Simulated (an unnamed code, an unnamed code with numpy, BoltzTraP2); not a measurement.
**NaLaTe2 (invented, CuAu-ordered zincblende type): polar coupling, polarons and model mobilities**

Wanted: Fröhlich constants, polaron energies and a first estimate of mobilities in NaLaTe2 (invented, CuAu-ordered zincblende type). The cell was relaxed beforehand at this level; its volume lies 16.9 % under that of the starting entry.

Program: the unnamed code. Level of theory: DFT PBEsol, scalar-relativistic, plane waves, PAW. Results are calculated unless marked as measured.

## 1. The starting structure

The structure is tetragonal, space group P-4m2 (No. 115). Conventional cell: a = 5.008 Å, b = 5.008 Å, c = 7.169 Å, α = 90.00°, β = 90.00°, γ = 90.00°. Nearest to Na lie 4 Te at 3.10 Å. La has 4 Te at 3.06 Å nearest. Te has 2 La at 3.06 Å and 2 Na at 3.10 Å nearest. Farther neighbours and most contacts between anions are not listed.

## 2. Tighter thresholds

The runs that follow take small differences, which need a base closer to rest than an ordinary relaxation gives.

The input, input.yaml:

```yaml
crystal:
  lattice:
    - [5.00846144, 0.0, 0.0]
    - [0.0, 5.00846144, 0.0]
    - [0.0, 0.0, 7.1685807815]
  atoms:
    - { symbol: Na, position: [0.0, 0.0, 0.0] }
    - { symbol: La, position: [0.5, 0.5, 0.5] }
    - { symbol: Te, position: [0.0, 0.5, 0.2540236538] }
    - { symbol: Te, position: [0.5, 0.0, 0.7459763462] }
kpoints:
  mp_grid: { grid: [6, 6, 4] }
hamiltonian:
  xc: pbesol
scf:
  occupations: { method: fixed }
output:
  forces: true
  stress: true
  eigenvalues: true
relax:
  adjacent_minimum: "off"
  f_tol: 0.001
  max_steps: 60
  cell: { stress_tol: 0.01 }
```

Started as:

```sh
$ dft run input.yaml --threads 2 --pin off --max-ram 5120MiB --backend cpu --events-out ev --progress --plain --runs-dir out
```

Numbers of over 12 decimals in the logs are rounded to 6 here.

The log of the run:

```text
Engine: dft, x86_64-unknown-linux-gnu
Pseudopotentials: kind: paw
Pseudopotential: Na, paw, valence charge 9, recommended cutoff 420 eV (normal), Na.paw
Pseudopotential: La, paw, valence charge 11, recommended cutoff 420 eV (normal), La.paw
Pseudopotential: Te, paw, valence charge 16, recommended cutoff 420 eV (normal), Te.paw
Functional definition: PBEsol
  exchange = pbesol_x
[...]
F+E_penalty+E_count = -21444.33413628 eV   max|allowed force component| = 2.455e-4 eV/Å   (the final SCF, on the basis selected at the relaxed cell)
  cell:  # Å, volume = 179.8216 Å³
    - [5.00846144, 0.0, 0.0]
    - [0.0, 5.00846144, 0.0]
    - [0.0, 0.0, 7.1685807815]
  atoms:
    - { symbol: Na, position: [0.0, 0.0, 0.0] }
    - { symbol: La, position: [0.5, 0.5, 0.500000] }
    - { symbol: Te, position: [0.0, 0.5, 0.254024] }
    - { symbol: Te, position: [0.5, 0.0, 0.745976] }
[key lines of the parts left out:]
SCF converged after 7 iterations
Free energy (F): -21444.334136 eV
Fermi energy:    3.528253 eV
P = ⅓ Tr σ = -0.0017 GPa (-0.017 kbar)
```

Elapsed: 6 s, on 2 threads of AMD EPYC 9R45, shared host; peak memory 0.56 GiB.

Little changed from the start: no atom moved by 0.005 Å and no cell edge by 0.1 %.

This step gave:

```
free energy                         : -21444.3341 eV
pressure                            : -0.001718 GPa
energy per atom                     : -5361.0835 eV
volume per atom                     : 44.96 Å³
VBM k                               : 0, 0, -0.5
CBM k                               : 0, 0, 0
gap on the ground-state mesh        : 2.130 eV
direct gap on the ground-state mesh : 2.289 eV
```

## 3. Curvature at the band edges

Central differences along 13 directions give the curvature at each extremum. Two step lengths are used, which the caption names.

input.yaml, the sections that differ from step 2:

```yaml
scf:
  occupations: { method: gaussian, width: 0.01 }
  n_extra_bands: 10
output:
  eigenvalues: true
  eigenstates:
    kpoints:
      - [0.0, 0.0, 0.0]
      - [0.006376971, 0.0, 0.0]
      - [0.0, 0.006376971, 0.0]
      - [0.0, 0.0, 0.009127321]
      - [0.0045092, 0.0045092, 0.0]
      - [0.0045092, -0.0045092, 0.0]
      - [0.0045092, 0.0, 0.00645399]
      - [0.0045092, 0.0, -0.00645399]
      [... 204 more points cut here ...]
checkpoint:
  read: start.run
  write: ck
  compress: false
  write_wavefunctions: false
  write_every: 100000
# crystal, kpoints, hamiltonian: as in step 2
# relax: removed
```

The log of the run:

```text
Warning: checkpoint.read: basis.xc_grid differs: saved 2, current 1 (points along each axis for each point of the dense box; where the key is left out runs that use forces, runs that use the stress, dielectric runs by a finite field, finite-displacement phonons, runs of phonons.displacement_patterns under a GGA or a meta-GGA, phonons by method: dfpt, dielectric runs by the response, runs on support functions, runs on [...]
[...]
--- Band table (eV; the first three rows and the last of 30) ---
  k-point 0: bands = [... 22 lower, 2.5835, 2.7088, 3.3692, 3.3692, 5.6584, 6.0588, 6.1361, 6.1847, ... 6 higher]
  k-point 1: bands = [... 22 lower, 2.5253, 2.5541, 3.4527, 3.4527, 5.8094, 6.0656, 6.1354, 6.1812, ... 6 higher]
  k-point 2: bands = [... 22 lower, 2.4757, 2.4757, 3.5283, 3.5283, 5.9284, 6.0867, 6.1346, 6.1774, ... 6 higher]
  k-point 29: bands = [... 22 lower, 2.5161, 2.7414, 3.1138, 3.1138, 6.0129, 6.0129, 6.0900, 6.1074, ... 6 higher]
[key lines of the parts left out:]
SCF converged after 3 iterations
Free energy (F): -21444.334169 eV
Fermi energy:    4.593350 eV
```

Elapsed: 16 s, on 2 threads; peak memory 0.93 GiB.

Numbers from this step:

```yaml
free_energy: -21444.3342 eV
gap: 2.130 eV
least_direct_gap_at_the_extrema: 2.289 eV
```

Principal masses from central differences at 0.008 and 0.03 1/Å; none where several bands meet, where no mass tensor could be fitted or where the gap at the point is too small for a parabola. Band extrema:

```
      band     point      k1      k2    k3  valleys in the zone  degeneracy  E - E_VBM (eV)  direct gap there (eV)  m1 (m_e)  m2 (m_e)  m3 (m_e)  DOS mass of one valley (m_e)  conductivity mass (m_e)  non-parabolicity (1/eV)
conduction         Γ       0       0     0                    1           1            2.13                  2.289     0.635     0.635     0.887                          0.71                    0.701                        -
conduction  Γ-M 0.77   0.384   0.384     0                    4           1           2.307                  2.624     0.922      1.55      1.88                          1.39                     1.32                        -
   valence         Z       0       0  -0.5                    1           2               0                    2.4         -         -         -                             -                        -                        -
   valence  Γ-M 0.68  0.3396  0.3396     0                    4           1         -0.3077                   2.63      1.98      2.64      3.08                          2.52                     2.48                        -
```

The refined gap is 2.130 eV, within a few meV of the value on the ground-state mesh. Spin–orbit coupling is left out, and with these heavy atoms it can move the edges and change the masses.

## 4. Deformation potentials

Levels of different cells share no zero. Differences between bands need none; single edges are taken against the potential at the nuclei and a deep semicore band.

This step: DFT PBEsol, scalar-relativistic, plane waves, PAW (unnamed code with numpy post-processing).

Numbers from this step:

```
modulus for uniform scaling (Voigt)     : 18.6 GPa
conduction volume potential             : 2.272 eV, from the deepest semicore band
valence volume potential                : 2.475 eV, from the deepest semicore band
longitudinal constants                  : 24.3, 24.3, 18.2 GPa, along x, y and z of the run's Cartesian frame, ions relaxed
effective acoustic potentials           : 2.32, 3.36 eV, electrons and holes, as the scattering model takes them: the volume part, with a shear part where a uniaxial potential or b and d were obtained; below cubic symmetry the r.m.s. over the strain directions that were run, each counted once
bulk modulus                            : 17.9 GPa
volume deformation potential of the gap : -0.203 eV, dE_gap/dlnV
pressure coefficient of the gap         : 57.8 meV/GPa
```

Central differences at +-0.005; hydro per unit volume strain; mean over a degenerate set; potential at the nuclei: smooth potential under a Gaussian of 0.2 Å, mean over atoms; neither reference gives absolute potentials. Deformation, by row:

```
strain        band     point  kx (Å⁻¹)  ky (Å⁻¹)  kz (Å⁻¹)  dE/d(strain), from the electrostatic potential at the nuclei (eV)  the same from the deepest semicore band (eV)  lowest branch less the mean (eV)  highest branch less the mean (eV)
 hydro  conduction         Γ         0         0         0                                                              0.576                                         2.272                                 -                                  -
 hydro  conduction  Γ-M 0.77    -0.482    -0.482         0                                                              1.022                                         2.718                                 -                                  -
 hydro     valence         Z         0         0    -0.438                                                              0.779                                         2.475                                 0                                  0
    xx  conduction         Γ         0         0         0                                                              0.785                                         2.283                                 -                                  -
    xx  conduction  Γ-M 0.77    -0.482    -0.482         0                                                              0.701                                         2.199                                 -                                  -
    xx     valence         Z         0         0    -0.438                                                              0.309                                         1.807                            -2.087                              2.087
    zz  conduction         Γ         0         0         0                                                              0.188                                         2.348                                 -                                  -
    zz  conduction  Γ-M 0.77    -0.482    -0.482         0                                                              1.659                                         3.819                                 -                                  -
    zz     valence         Z         0         0    -0.438                                                              1.707                                         3.867                                 0                                  0
```

One per cent more volume, by uniform scaling, moves the gap of 2.13 eV by -2 meV.

## 5. Linear response at Γ

The response to fields and displacements at Γ gives ε∞, the Born charges and the optical modes.

This step: DFT PBEsol, scalar-relativistic, plane waves, PAW (unnamed code).

input.yaml, the sections that differ from step 3:

```yaml
scf:
  occupations: { method: fixed }
output:
  eigenvalues: true
phonons:
  method: dfpt
  dielectric: true
  rigid_motions: translations
# crystal, kpoints, hamiltonian: as in step 3
# checkpoint: removed
```

The log of the run:

```text
[...]
Crystal: 4 atoms, lattice volume = 179.822 Å³
Basis set: ecut = 420 eV, 3547 PW (Γ), exchange–correlation on 72×72×96 points (8 copies of the dense FFT grid, shifted against one another)
Bands: 32, of which v1, the nominal top of the filled ones, is band 26 counted from 1 (25 counted from 0)
Symmetry: 8 space group operations
k-points: 76 of 144 (irreducible under 1 space group operation, time reversal used)
[...]
optical modes at Γ + LO–TO along q̂ = [1.0000, 0.0000, 0.0000]:
      ω (cm⁻¹)  modes    IR ((D/Å)²/amu)
[...]
optical modes at Γ + LO–TO along q̂ = [0.0000, 1.0000, 0.0000]:
      ω (cm⁻¹)  modes    IR ((D/Å)²/amu)
[...]
optical modes at Γ + LO–TO along q̂ = [0.0000, 0.0000, 1.0000]:
      ω (cm⁻¹)  modes    IR ((D/Å)²/amu)
[...]
137.89      2             1.7317
        144.19      2             8.0885
        150.79      1             0.0011
        173.66      1             3.7788
[key lines of the parts left out:]
SCF converged after 11 iterations
Free energy (F): -21444.334136 eV
Fermi energy:    3.528254 eV
```

The job ended after 88 s (2 threads; peak memory 2.2 GiB; 2.9 min of CPU time).

Numbers from this step:

```yaml
free_energy: -21444.3341 eV
point_group: -42m
```

ε∞:

```
5.08 0.00 0.00
0.00 5.08 0.00
0.00 0.00 4.34
```

ε₀ (ions relaxed, fixed cell):

```
7.98 0.00 0.00
0.00 7.98 0.00
0.00 0.00 6.60
```

Born charge (rows field, columns displacement) (e), principal values of the symmetric part by kind of site:

```
atom  atoms with these values    low  middle   high   mean
 Na1                        1   0.98    0.98   1.45   1.13
 La2                        1   1.94    3.38   3.38   2.90
 Te3                        2  -3.15   -1.70  -1.20  -2.02
```

In full for La2:

```
3.38 0.00 0.00
0.00 3.38 0.00
0.00 0.00 1.94
```

Transverse modes. Lines of the infrared spectrum (strongest = 100):

```
position (cm⁻¹)  label  IR intensity ((D/A)^2/amu), degenerate modes summed, relative
             26      E                                                            0.1
            102     A1                                                            0.0
            138      E                                                             21
            141     B2                                                             47
            144      E                                                            100
            151     B2                                                            0.1
```

No LO-TO term; unit eigenvectors of the mass-weighted matrix. Modes at Γ, with each element's share of the kinetic energy:

```
mode  frequency (cm⁻¹)  symmetry  Na %  La %  Te %
   1               0.0         -     6    33    61
   2               0.0         -     6    33    61
   3               0.0         -     6    33    61
   4              25.7         E     9    17    74
   5              25.7         E     9    17    74
   6             102.3        A1     0     0   100
   7             137.9         E    85     0    15
   8             137.9         E    85     0    15
   9             140.8        B2    60    14    26
  10             144.2         E     0    50    50
  11             144.2         E     0    50    50
  12             150.8        B2    35    53    13
```

Displacements in mode 5 (25.7 cm⁻¹), the largest set to 1:
```
Na1  0.96 -0.19  0.00
La2 -0.53  0.10  0.00
Te3 -0.60 -0.20  0.00
Te4  1.00  0.12  0.00
```

Displacements in mode 10 (144.2 cm⁻¹), the largest set to 1:
```
Na1  0.23  0.00  0.00
La2  0.96  0.00  0.00
Te3 -1.00  0.00  0.00
Te4 -0.08  0.00  0.00
```

The ions raise the dielectric constant from 4.84 to 7.52, as means over the axes. At Γ itself the modes leave out the LO-TO term; with it the longitudinal polar modes lie above their transverse partners.

## 6. Models fed with these numbers

The masses and dielectric data now enter closed formulas: Feynman's polaron for polar coupling, and, with the potentials and the stiffness, relaxation times for acoustic, polar and impurity scattering.

This step: DFT PBEsol, scalar-relativistic, plane waves, PAW (unnamed code with numpy post-processing).

This step gave:

```
Fröhlich estimate of the gap shift : -84 meV, zero-point, weak-coupling estimate
```

Parabolic valleys; elastic rates added, polar scattering with in-scattering (Rode's ladder). Electrons at 300 K, model:

```
n = N_ionised (cm^-3)  mobility (cm²/Vs)  |S| (uV/K)  conductivity (S/cm)  power factor (uW/cm K²)
              1.00e15               35.4        1042              0.00567                  0.00616
              1.00e16               35.1         845               0.0563                   0.0401
              1.00e17               33.7         651                0.539                    0.228
              1.00e18               29.5         465                 4.73                     1.02
              1.00e19               24.9         277                 39.9                     3.08
              1.00e20               22.4         110                  358                     4.32
```

(Continued in part 2 of 2.)

[Launcher and loader lines and one remark on files are left out of these logs.]

[Logs are printed without paths, hosts, clocks, repeated set-up lines and the standing remarks that a program may print on its own settings, such as how far it seeks lower states.]

[Hosts, paths, dates, database ids (printed as entryN), source tags and the programs' standing remarks are cut or masked in the printed files.]
